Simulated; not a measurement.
# Electron–phonon scattering in HfTi in the Bh ordering

Aim: how strongly do electrons couple to phonons in HfTi in the Bh ordering, and what resistivity does that give?

Method: DFT PBEsol, scalar-relativistic, plane waves, PAW, in the first sound run; inputs show where later runs differ.

The structure was built from a prototype and need not be the compound's stable phase.

## 1. Starting point

The structure is hexagonal, space group P-6m2 (No. 187). The conventional cell has a = 3.049 Å, b = 3.049 Å, c = 4.980 Å, α = 90.00°, β = 90.00°, γ = 120.00°. Nearest to Hf lie 6 Hf at 3.05 Å and 6 Ti at 3.05 Å. Ti has 6 Ti at 3.05 Å and 6 Hf at 3.05 Å nearest. Farther neighbours are not listed.

## 2. Relaxation

The structure is brought to rest under this functional.

Input file input.yaml:

```yaml
crystal:
  lattice:
    - [3.04936, 0.0, 0.0]
    - [-1.52468, 2.64082, 0.0]
    - [0.0, 0.0, 4.97961]
  atoms:
    - { symbol: Hf, position: [0.33333333, 0.66666667, 0.25] }
    - { symbol: Ti, position: [0.66666667, 0.33333333, 0.75] }
kpoints:
  mp_grid: { grid: [12, 12, 6] }
hamiltonian:
  xc: pbesol
scf:
  occupations: { method: gaussian, width: 0.1 }
output:
  forces: true
  stress: true
  eigenvalues: true
  write_density: true
  write_potential: true
  elf: true
  volumetric_format: npy
relax:
  adjacent_minimum: "off"
  f_tol: 0.005
  max_steps: 80
  cell: { stress_tol: 0.05 }
```

On the command line:

```
> dft run input.yaml --threads 4 --pin off --max-ram 8192MiB --backend cpu --events-out ev --progress --plain --runs-dir out
```

Numbers of over 12 decimals in the logs are rounded to 6 here.

Output:

```text
Engine: dft, aarch64-unknown-linux-gnu
Pseudopotentials: kind: paw
Pseudopotential: Hf, paw, valence charge 26, recommended cutoff 420 eV (normal), Hf.paw
Pseudopotential: Ti, paw, valence charge 12, recommended cutoff 420 eV (normal), Ti.paw
Functional definition: PBEsol
  exchange = pbesol_x
  correlation = pbesol_c
Crystal: 2 atoms, lattice volume = 40.100 Å³
Basis set: ecut = 420 eV, 785 PW (Γ), exchange–correlation on 48×48×72 points (8 copies of the dense FFT grid, shifted against one another)
Bands: 23, of which v1, the nominal top of the filled ones, is band 19 counted from 1 (18 counted from 0)
Symmetry: 12 space group operations
Space group: P-6m2 (ITA 187), of the structure as read, at distance tolerance 3.4e-5 Å
k-points: 76 of 864 (time reversal used)
Non-local potential: Hf, projectors of the file, l = 0: 3, l = 1: 2, l = 2: 2, l = 3: 3
Non-local potential: Ti, projectors of the file, l = 0: 3, l = 1: 2, l = 2: 3, l = 3: 1
PAW form: soft (Blöchl's): semilocal exchange-correlation on the pseudo side does not see the compensation charge
PAW frozen core: Hf, regenerated for the run's functional, and the local potential with it (the file was generated under x = pbe(κ = 0.804, μ = 0.219515), c = pbe(β = 0.066725))
PAW frozen core: Ti, regenerated for the run's functional, and the local potential with it (the file was generated under x = pbe(κ = 0.804, μ = 0.219515), c = pbe(β = 0.066725))
PAW one-centre angular grid: Hf, 590 points (default); XC on 64 Gauss nodes
PAW one-centre angular grid: Ti, 590 points (default); XC on 64 Gauss nodes
Initial density: superposition of atomic densities (neutral atoms: chi_scale 0, normalization atom), corrected by the library's trained network
Initial wavefunctions: pseudopotential atomic-orbital guess
Functional: x = pbesol(κ = 0.804, μ = 0.123457), c = pbesol(β = 0.046)
SCF iter   1: F=—  HF=-18071.785446 eV  |F-HF|=—  |Δ(HF+E_count)|=         —  Δρ=5.08e-3  dr2=1.56e-2  ethr=1.77e-3  ⟨swp⟩=3.6  Hψ=6114  notcnv=0
preconditioner: auto → Kerker (q_TF=auto, 2.704 Å⁻¹)  [metal: Δε(μ)=0.025 eV  Ē_g=17.532 eV  σ=0.100 eV  W_gap=0.14  n_scr=22 (ndim 8)  ℏωp=34.2 eV  f_vac=0.000  D(μ)=1.81/eV (n_scr^D=22)]
SCF iter   2: F=—  HF=-18071.783653 eV  |F-HF|=—  |Δ(HF+E_count)|=   1.79e-3  Δρ=2.63e-3  dr2=4.00e-3  ethr=4.10e-5  ⟨swp⟩=1.0  Hψ=2357  notcnv=0
SCF iter   3: F=—  HF=-18071.783271 eV  |F-HF|=—  |Δ(HF+E_count)|=   3.83e-4  Δρ=8.09e-4  dr2=4.48e-4  ethr=1.05e-5  ⟨swp⟩=2.0  Hψ=2571  notcnv=0
SCF iter   4: F=—  HF=-18071.783014 eV  |F-HF|=—  |Δ(HF+E_count)|=   2.56e-4  Δρ=3.41e-4  dr2=3.43e-5  ethr=1.18e-6  ⟨swp⟩=2.0  Hψ=3188  notcnv=0
SCF iter   5: F=—  HF=-18071.782997 eV  |F-HF|=—  |Δ(HF+E_count)|=   1.68e-5  Δρ=8.31e-5  dr2=1.72e-6  ethr=9.03e-8  ⟨swp⟩=2.0  Hψ=3191  notcnv=0
SCF iter   6: F=—  HF=-18071.782997 eV  |F-HF|=—  |Δ(HF+E_count)|=   3.68e-7  Δρ=2.38e-5  dr2=2.89e-7  ethr=4.53e-9  ⟨swp⟩=2.0  Hψ=2143  notcnv=0
SCF iter   7: F=-18071.782997 eV  HF=-18071.782997 eV  |F-HF|=2.11e-10  |Δ(HF+E_count)|=   1.41e-9  Δρ=7.48e-6  dr2=1.71e-8  ethr=2.63e-10  ⟨swp⟩=8.3  Hψ=11771  notcnv=0
SCF 1 converged in 7 iterations: F = -18071.782997 eV  dr2 = 1.71e-8
  Residual-converged pass: ⟨swp⟩=1.0  Hψ=2052  notcnv=0  max |occ|·‖R‖ = 7.1e-9 eV (tolerance 1.0e-8 eV)  dr2=1.71e-8  dr2_onsite=1.89e-8  max |Δocc| = 1.3e-10
  greatest PAW one-centre occupation: 0.999 electrons in one spin orbital (limit 2), on the Ti atom at site 1 (counted from 0), in its partial waves of l = 0
relax step   1: F+E_penalty+E_count = -18071.78299702 eV  Δ(F+E_penalty+E_count) = +0.000e0 eV  max|allowed force component| = 2.220e-16 eV/Å  Δτ_max = 0.0000 Å  P = -4.076 GPa  Ω = 40.100 Å³  (7 SCF iters, dr2 threshold 1.00e-7 eV, accepted)
Crystal: 2 atoms, lattice volume = 37.331 Å³
Basis set: ecut = 420 eV, 723 PW (Γ), exchange–correlation on 48×48×72 points (8 copies of the dense FFT grid, shifted against one another)
Initial density: handed on by an earlier stage of this run
Initial wavefunctions: those handed on with the density
iter 1 solved again at ethr=2.39e-5 eV; its pass at ethr=3.10e-3 eV (dr2=9.09e-3 eV) is discarded
SCF iter   1: F=—  HF=-18071.806416 eV  |F-HF|=—  |Δ(HF+E_count)|=         —  Δρ=4.02e-3  dr2=9.21e-3  ethr=2.39e-5  ⟨swp⟩=2.0  Hψ=10931  notcnv=0
preconditioner: auto → Kerker (q_TF=auto, 2.736 Å⁻¹)  [metal: Δε(μ)=0.009 eV  Ē_g=17.571 eV  σ=0.100 eV  W_gap=0.05  n_scr=10 (ndim 8)  ℏωp=35.4 eV  f_vac=0.000  D(μ)=1.90/eV (n_scr^D=22)]
SCF iter   2: F=—  HF=-18071.805687 eV  |F-HF|=—  |Δ(HF+E_count)|=   7.30e-4  Δρ=1.93e-3  dr2=1.93e-3  ethr=2.39e-5  ⟨swp⟩=1.9  Hψ=2061  notcnv=0
SCF iter   3: F=—  HF=-18071.805662 eV  |F-HF|=—  |Δ(HF+E_count)|=   2.44e-5  Δρ=5.69e-4  dr2=1.04e-4  ethr=5.09e-6  ⟨swp⟩=2.0  Hψ=2700  notcnv=0
SCF iter   4: F=—  HF=-18071.805583 eV  |F-HF|=—  |Δ(HF+E_count)|=   7.90e-5  Δρ=3.57e-4  dr2=4.79e-5  ethr=2.74e-7  ⟨swp⟩=2.0  Hψ=3210  notcnv=0
SCF iter   5: F=—  HF=-18071.805568 eV  |F-HF|=—  |Δ(HF+E_count)|=   1.50e-5  Δρ=5.15e-5  dr2=9.82e-7  ethr=1.26e-7  ⟨swp⟩=2.1  Hψ=2137  notcnv=0
SCF iter   6: F=—  HF=-18071.805569 eV  |F-HF|=—  |Δ(HF+E_count)|=   5.20e-7  Δρ=2.37e-5  dr2=1.87e-7  ethr=5.26e-10  ⟨swp⟩=11.3  Hψ=17526  notcnv=0
SCF iter   7: F=-18071.805569 eV  HF=-18071.805569 eV  |F-HF|=3.50e-8  |Δ(HF+E_count)|=   3.39e-8  Δρ=6.17e-6  dr2=1.12e-8  ethr=4.91e-10  ⟨swp⟩=8.5  Hψ=12251  notcnv=0
SCF 2 converged in 7 iterations: F = -18071.805569 eV  dr2 = 1.12e-8
  Residual-converged pass: ⟨swp⟩=1.0  Hψ=2054  notcnv=0  max |occ|·‖R‖ = 7.0e-9 eV (tolerance 1.0e-8 eV)  dr2=1.12e-8  dr2_onsite=4.74e-8  max |Δocc| = 1.5e-10
relax step   2: F+E_penalty+E_count = -18071.80556860 eV  Δ(F+E_penalty+E_count) = -2.257e-2 eV  max|allowed force component| = 8.142e-16 eV/Å  Δτ_max = 0.0000 Å  P = +3.956 GPa  Ω = 37.331 Å³  energy of the carried Pulay correction = +4.595e-4 eV  (7 SCF iters, dr2 threshold 2.00e-7 eV, accepted)
Crystal: 2 atoms, lattice volume = 38.608 Å³
Basis set: ecut = 420 eV, 749 PW (Γ), exchange–correlation on 48×48×72 points (8 copies of the dense FFT grid, shifted against one another)
iter 1 solved again at ethr=2.49e-5 eV; its pass at ethr=3.10e-3 eV (dr2=9.46e-3 eV) is discarded
SCF iter   1: F=—  HF=-18071.821630 eV  |F-HF|=—  |Δ(HF+E_count)|=         —  Δρ=3.26e-3  dr2=1.04e-2  ethr=2.49e-5  ⟨swp⟩=1.6  Hψ=10034  notcnv=0
preconditioner: auto → Kerker (q_TF=auto, 2.721 Å⁻¹)  [metal: Δε(μ)=0.021 eV  Ē_g=17.585 eV  σ=0.100 eV  W_gap=0.12  n_scr=22 (ndim 8)  ℏωp=34.8 eV  f_vac=0.000  D(μ)=1.96/eV (n_scr^D=22)]
SCF iter   2: F=—  HF=-18071.820905 eV  |F-HF|=—  |Δ(HF+E_count)|=   7.25e-4  Δρ=1.42e-3  dr2=2.10e-3  ethr=2.49e-5  ⟨swp⟩=1.3  Hψ=1773  notcnv=0
SCF iter   3: F=—  HF=-18071.820819 eV  |F-HF|=—  |Δ(HF+E_count)|=   8.65e-5  Δρ=3.80e-4  dr2=3.38e-5  ethr=5.54e-6  ⟨swp⟩=2.0  Hψ=2550  notcnv=0
SCF iter   4: F=—  HF=-18071.820726 eV  |F-HF|=—  |Δ(HF+E_count)|=   9.26e-5  Δρ=2.23e-4  dr2=1.34e-5  ethr=8.89e-8  ⟨swp⟩=2.8  Hψ=3606  notcnv=0
SCF iter   5: F=—  HF=-18071.820716 eV  |F-HF|=—  |Δ(HF+E_count)|=   1.03e-5  Δρ=6.93e-5  dr2=1.72e-6  ethr=3.53e-8  ⟨swp⟩=2.0  Hψ=3191  notcnv=0
SCF iter   6: F=—  HF=-18071.820713 eV  |F-HF|=—  |Δ(HF+E_count)|=   3.12e-6  Δρ=2.04e-5  dr2=2.02e-7  ethr=4.53e-9  ⟨swp⟩=2.2  Hψ=3205  notcnv=0
SCF iter   7: F=—  HF=-18071.820712 eV  |F-HF|=—  |Δ(HF+E_count)|=   3.74e-7  Δρ=7.66e-6  dr2=2.28e-8  ethr=5.26e-10  ⟨swp⟩=10.3  Hψ=15613  notcnv=0
SCF iter   8: F=-18071.820712 eV  HF=-18071.820712 eV  |F-HF|=1.09e-8  |Δ(HF+E_count)|=   1.47e-7  Δρ=1.49e-6  dr2=4.66e-10  ethr=5.99e-11  ⟨swp⟩=9.4  Hψ=12801  notcnv=0
SCF 3 converged in 8 iterations: F = -18071.820712 eV  dr2 = 4.66e-10
relax step   3: F+E_penalty+E_count = -18071.82071224 eV  Δ(F+E_penalty+E_count) = -1.514e-2 eV  max|allowed force component| = 2.868e-16 eV/Å  Δτ_max = 0.0000 Å  P = -0.054 GPa  Ω = 38.608 Å³  energy of the carried Pulay correction = +2.408e-4 eV  (8 SCF iters, dr2 threshold 2.00e-7 eV, accepted)
[...]
relax step   4: F+E_penalty+E_count = -18071.82093394 eV  Δ(F+E_penalty+E_count) = -2.217e-4 eV  max|allowed force component| = 2.220e-16 eV/Å  Δτ_max = 0.0000 Å  P = -0.005 GPa  Ω = 38.595 Å³  energy of the carried Pulay correction = +2.423e-4 eV  (6 SCF iters, dr2 threshold 2.00e-7 eV, accepted)
[...]
relax step   5: F+E_penalty+E_count = -18071.82094193 eV  Δ(F+E_penalty+E_count) = -7.994e-6 eV  max|allowed force component| = 3.949e-16 eV/Å  Δτ_max = 0.0000 Å  P = -0.001 GPa  Ω = 38.595 Å³  energy of the carried Pulay correction = +2.422e-4 eV  (6 SCF iters, dr2 threshold 1.53e-8 eV, accepted)
Basis set: ecut = 420 eV, 747 PW (Γ), exchange–correlation on 48×48×64 points (8 copies of the dense FFT grid, shifted against one another)
Initial wavefunctions: pseudopotential atomic-orbital guess (no wavefunctions were taken with the density)
iter 1 solved again at ethr=3.67e-9 eV; its pass at ethr=3.10e-3 eV (dr2=1.40e-6 eV) is discarded
SCF iter   1: F=—  HF=-18071.820693 eV  |F-HF|=—  |Δ(HF+E_count)|=         —  Δρ=4.02e-5  dr2=7.99e-8  ethr=3.67e-9  ⟨swp⟩=3.2  Hψ=11912  notcnv=0
preconditioner: auto → Kerker (q_TF=auto, 2.721 Å⁻¹)  [metal: Δε(μ)=0.035 eV  Ē_g=17.585 eV  σ=0.100 eV  W_gap=0.20  n_scr=22 (ndim 8)  ℏωp=34.9 eV  f_vac=0.000  D(μ)=1.94/eV (n_scr^D=22)]
SCF iter   2: F=—  HF=-18071.820703 eV  |F-HF|=—  |Δ(HF+E_count)|=   9.42e-6  Δρ=2.94e-5  dr2=1.73e-7  ethr=2.10e-10  ⟨swp⟩=3.0  Hψ=3595  notcnv=0
SCF iter   3: F=—  HF=-18071.820703 eV  |F-HF|=—  |Δ(HF+E_count)|=   2.82e-8  Δρ=1.60e-5  dr2=3.53e-8  ethr=2.10e-10  ⟨swp⟩=2.0  Hψ=2942  notcnv=0
SCF iter   4: F=—  HF=-18071.820703 eV  |F-HF|=—  |Δ(HF+E_count)|=   1.40e-9  Δρ=2.82e-6  dr2=1.37e-9  ethr=9.29e-11  ⟨swp⟩=2.4  Hψ=2709  notcnv=0
SCF iter   5: F=—  HF=-18071.820703 eV  |F-HF|=—  |Δ(HF+E_count)|=  1.75e-10  Δρ=4.85e-7  dr2=5.52e-11  ethr=3.62e-12  ⟨swp⟩=2.0  Hψ=3192  notcnv=0
SCF iter   6: F=-18071.820703 eV  HF=-18071.820703 eV  |F-HF|=3.64e-12  |Δ(HF+E_count)|=  2.55e-11  Δρ=1.14e-7  dr2=2.60e-12  ethr=1.00e-12  ⟨swp⟩=5.6  Hψ=8295  notcnv=0
SCF 6 converged in 6 iterations: F = -18071.820703 eV  dr2 = 2.60e-12
relax step   6: F+E_penalty+E_count = -18071.82070273 eV  Δ(F+E_penalty+E_count) = +2.392e-4 eV  max|allowed force component| = 3.949e-16 eV/Å  Δτ_max = 0.0000 Å  P = +0.000 GPa  Ω = 38.595 Å³  stress off target by 1.27e-3 GPa  SCF on the basis re-selected at this cell (its energy is not comparable with the rows above)  (6 SCF iters)
basis re-selected at this cell: Δ(F+E_penalty+E_count) = +2.392e-4 eV, ΔP = +0.001 GPa vs the last step (what re-selecting the basis moved, of the pressure what is left beyond the Pulay correction that the steps carried, after the strain that the cell walked since its last selection, with what the two solves' SCF thresholds leave and, on support functions, any second-order correction that the steps lacked; it is no measure of the basis error at this ecutwfc). The dense FFT grid was sized anew with the basis: this SCF ran on 24×24×32 points, the steps before it on 24×24×36, so part of this shift can come from that change (see relax.cell in the input reference). [rest of the remark cut]
SCF converged after 6 iterations
Free energy (F): -18071.820703 eV
Harris-Foulkes:  -18071.820703 eV  (|F-HF|=3.64e-12)
Internal energy: -18071.811022 eV  (E = F + TS)
E sigma→0 (E₀):  -18071.815862 eV
Entropy (-TS):   -0.009681 eV (-4.841 meV/atom)
Fermi energy:    17.448658 eV
--- Per-component energies (eV) ---
  E_band       = -129.537100
  E_kinetic    = 699.181907
  E_local      = -6358.234809  (includes V_loc(G=0)·N_el)
  E_nonlocal   = -1228.884974
  E_hartree    = 2950.257950
  E_xc         = -395.305047
  E_vxc        = -388.550610  (∫ρ·V_xc dr)
  E_paw        = -7830.633752  (= ΣΔE_a)
  E_vpaw       = 1246.435410  (= ΣTr[D̂ρ^β])
  E_aug_tail   = 0.000119  (compensation charges beyond the density's cutoff)
  E_ewald      = -5909.582891
  E_core_change = 1.390476  (= ΣΔE_core)
  E_smearing   = -0.009681  (= −TS)
  E_closure    = 0.000000  (closes the sum)
  Σ components = -18071.820703   (vs F -18071.820703, Δ=0.00e0)
--- Forces (eV/Å), atoms counted from 1 ---
  atom   1  Hf    -0.00000000    -0.00000000    -0.00000000
  atom   2  Ti     0.00000000     0.00000000     0.00000000
  max |Σ_I F_I| component: 1.93e-16 eV/Å
--- Stress (GPa, compression-positive) ---
        0.000851      -0.000000       0.000000
        0.000000       0.000851       0.000000
        0.000000       0.000000      -0.001269
  P = ⅓ Tr σ = 0.0001 GPa (0.001 kbar)
--- Band table (eV; the first three rows and the last of 76) ---
  k-point 0: bands = [... 15 lower, 10.4589, 14.2111, 18.2270, 18.2270, 18.4142, 18.5937, 19.0792, 19.0792]
  k-point 1: bands = [... 15 lower, 10.6945, 14.1249, 17.9813, 18.1332, 18.1332, 18.4954, 18.8141, 18.8141]
  k-point 2: bands = [... 15 lower, 11.3152, 13.7310, 17.5058, 18.0481, 18.0481, 18.0842, 18.4741, 18.4741]
  k-point 75: bands = [... 15 lower, 15.8652, 15.9157, 16.0950, 16.2589, 17.2245, 17.3687, 19.4258, 19.5104]
--- Relaxed structure (5 steps of the walk, 5 accepted, 1 SCFs on fresh bases) ---
  F+E_penalty+E_count = -18071.82070273 eV   max|allowed force component| = 3.949e-16 eV/Å   (the final SCF, on the basis selected at the relaxed cell)
  cell:  # Å, volume = 38.5949 Å³
    - [3.055363, 6.667110985067902e-19, 0]
    - [-1.527682, 2.646022, 0]
    - [0, 0, 4.773907]
  atoms:
    - { symbol: Hf, position: [0.333333, 0.666667, 0.250000] }
    - { symbol: Ti, position: [0.666667, 0.333333, 0.750000] }
```

Elapsed: 15 s, on 4 threads of Arm Neoverse V1, shared host; peak memory 0.41 GiB; 57 s of CPU time.

The steps of the relaxation:

```tsv
step	energy less that of the first step (eV)	largest force component (eV/Å)	pressure (GPa)	volume (Å³)
1	0.0000	0.0000	-4.08	40.10
2	-0.0226	0.0000	3.96	37.33
3	-0.0377	0.0000	-0.05	38.61
4	-0.0379	0.0000	-0.01	38.60
5	-0.0379	0.0000	0.00	38.59
6*	-0.0377	0.0000	0.00	38.59
```

Relaxation steps marked * repeat the geometry before them on a plane-wave basis chosen anew for their cell, so energy and pressure can jump there.

The run keeps the 12 symmetry operations that it works with, so distortions that break them were not tested.

```tsv
conventional cell, symmetrised	before	after	change
a (Å)	3.049	3.055	+0.2 %
b (Å)	3.049	3.055	+0.2 %
c (Å)	4.980	4.774	-4.1 %
volume (Å³/atom)	20.05	19.30	-3.8 %
```

The relaxed structure:

```xyz
2
Lattice="3.0554 0.0000 0.0000 -1.5277 2.6460 0.0000 0.0000 0.0000 4.7739" Properties=species:S:1:pos:R:3 pbc="T T T"
Hf    0.0000    1.7640    1.1935
Ti    1.5277    0.8820    3.5804
```

Numbers from this step:

* pressure: 1.44e-4 GPa
* volume per atom: 19.30 Å³
* metallic on mesh: yes
* gap on the k-mesh: 0 eV

Electrostatic potential energy in the ac plane at fractional y = 0.333, with atoms of Ti within 0.2 Å of it. With pseudopotentials it is smooth inside the atoms' cores, unlike the true potential.

Ten even steps from '_' (-21 eV) to '@' (19 eV):
```
@@@@@@@@@@@@@@%%%%########%%%%@@
@@@@@@@@@@@@%%##**====--==++##%%
%%@@@@@@@@@@%%++--::......::++##
%%@@@@@@@@%%**--..________..--++
##@@@@@@@@%%++::____________..==
##@@@@@@@@%%++::____________..==
##@@@@@@@@%%++::____________..==
%%@@@@@@@@%%**--..________..--++
%%@@@@@@@@@@%%++--::......::++##
@@@@@@@@@@@@%%##**====--==++##%%
@@@@@@@@@@@@@@%%%%########%%%%@@
@@@@@@@@@@@@@@@@@@@@@@@@@@@@@@@@
@@@@@@@@@@@@@@@@@@@@@@@@@@@@@@@@
%%%%%%%%%%%%@@@@@@@@@@@@@@@@@@@@
%%####**####%%@@@@@@@@@@@@@@@@%%
##**++++++**##%%@@@@@@@@@@@@%%%%
**++======**##%%@@@@@@@@@@@@%%##
**++======++##%%@@@@@@@@@@@@%%##
**++======**##%%@@@@@@@@@@@@%%##
##**++++++**##%%@@@@@@@@@@@@%%%%
%%####**####%%@@@@@@@@@@@@@@@@%%
%%%%%%%%%%%%@@@@@@@@@@@@@@@@@@@@
@@@@@@@@@@@@@@@@@@@@@@@@@@@@@@@@
@@@@@@@@@@@@@@@@@@@@@@@@@@@@@@@@
```
Columns run along a (3.1 Å; values clipped at the 3rd and 97th percentile), rows up along c (4.8 Å). Atoms in or near the plane, at fractional coordinates: Ti at (0.67, 0.75).

Valence density in the ac plane at fractional y = 0.333, with atoms of Ti within 0.2 Å of it. It is the smooth field of the valence electrons, not physical close to the nuclei.

Ten steps, logarithmic in the rise over the least value, from '_' (0 e/Å³) to '@' (10 e/Å³):
```
________________..::::::::....__
______________..::====++==--::__
____________..--++**######++--..
..__________::==##%%@@@@%%##++--
..________..--**%%@@@@@@@@%%**==
::________..--**%%@@@@@@@@%%##==
..________..--**%%@@@@@@@@%%**==
..__________::==##%%@@@@%%##++--
____________..--++**######++--..
______________..::====++==--::__
________________..::::::::....__
__________________........______
________________________________
..............__________________
..::----::::....................
::--======--::..................
--==++++++==--::..............::
--==++++++==--::..............::
--==++++++==--::..............::
::--======--::..................
..::----::::....................
..............__________________
________________________________
__________________........______
```
Columns run along a (3.1 Å), rows up along c (4.8 Å). Atoms in or near the plane, at fractional coordinates: Ti at (0.67, 0.75).

ELF in the ac plane at fractional y = 0.333, with atoms of Ti within 0.2 Å of it. It is the smooth field of the valence electrons, not physical close to the nuclei.

Values, 21 rows by 16 columns, each cell a mean:
```
0.28 0.38 0.44 0.44 0.40 0.31 0.21 0.15 0.15 0.19 0.23 0.24 0.20 0.16 0.14 0.19
0.18 0.32 0.45 0.47 0.37 0.22 0.13 0.13 0.24 0.39 0.50 0.51 0.44 0.29 0.16 0.12
0.13 0.24 0.38 0.41 0.29 0.15 0.13 0.27 0.48 0.60 0.61 0.61 0.61 0.53 0.33 0.15
0.12 0.18 0.31 0.34 0.23 0.13 0.20 0.45 0.62 0.54 0.36 0.33 0.48 0.62 0.53 0.27
0.14 0.16 0.27 0.30 0.20 0.12 0.27 0.55 0.64 0.39 0.10 0.06 0.28 0.60 0.62 0.36
0.13 0.16 0.28 0.31 0.20 0.12 0.25 0.54 0.64 0.43 0.15 0.11 0.34 0.61 0.60 0.34
0.12 0.19 0.33 0.36 0.24 0.13 0.17 0.40 0.60 0.60 0.49 0.47 0.57 0.62 0.48 0.22
0.14 0.27 0.42 0.44 0.33 0.18 0.11 0.19 0.38 0.55 0.63 0.64 0.59 0.45 0.24 0.12
0.22 0.35 0.45 0.47 0.39 0.26 0.16 0.12 0.18 0.29 0.38 0.40 0.33 0.21 0.13 0.14
0.29 0.36 0.39 0.39 0.37 0.31 0.25 0.20 0.19 0.20 0.22 0.23 0.21 0.19 0.19 0.23
0.27 0.26 0.25 0.25 0.26 0.27 0.29 0.31 0.34 0.36 0.37 0.38 0.37 0.35 0.32 0.30
0.20 0.17 0.17 0.17 0.17 0.19 0.24 0.33 0.44 0.53 0.58 0.59 0.56 0.48 0.37 0.26
0.16 0.16 0.18 0.19 0.18 0.17 0.19 0.28 0.43 0.57 0.66 0.68 0.62 0.49 0.32 0.20
0.18 0.23 0.28 0.30 0.26 0.21 0.18 0.23 0.37 0.55 0.66 0.68 0.61 0.44 0.25 0.17
0.23 0.32 0.40 0.41 0.36 0.28 0.21 0.21 0.33 0.51 0.65 0.67 0.58 0.39 0.22 0.18
0.24 0.34 0.42 0.44 0.38 0.29 0.21 0.21 0.33 0.51 0.64 0.67 0.58 0.38 0.22 0.18
0.21 0.29 0.36 0.37 0.33 0.25 0.20 0.22 0.35 0.53 0.65 0.68 0.59 0.41 0.23 0.17
0.17 0.20 0.24 0.25 0.23 0.19 0.18 0.24 0.39 0.56 0.67 0.69 0.62 0.45 0.27 0.18
0.16 0.16 0.16 0.17 0.16 0.17 0.20 0.30 0.44 0.57 0.65 0.66 0.61 0.50 0.34 0.22
0.22 0.19 0.18 0.18 0.19 0.21 0.26 0.34 0.42 0.49 0.52 0.53 0.51 0.46 0.37 0.28
0.30 0.30 0.30 0.30 0.30 0.30 0.29 0.29 0.28 0.28 0.29 0.29 0.29 0.28 0.29 0.29
```
Columns run along a (3.1 Å), rows up along c (4.8 Å). Atoms in or near the plane, at fractional coordinates: Ti at (0.67, 0.75).

The largest force is now zero by symmetry and the largest stress component 0.0013 GPa.

(Continued in part 2 of 4.)

[Logs are printed without paths, hosts, clocks, repeated set-up lines and the standing remarks that a program may print on its own settings, such as how far it seeks lower states.]

[Hosts, paths, dates, database ids (printed as entryN), source tags and the programs' standing remarks are cut or masked in the printed files.]
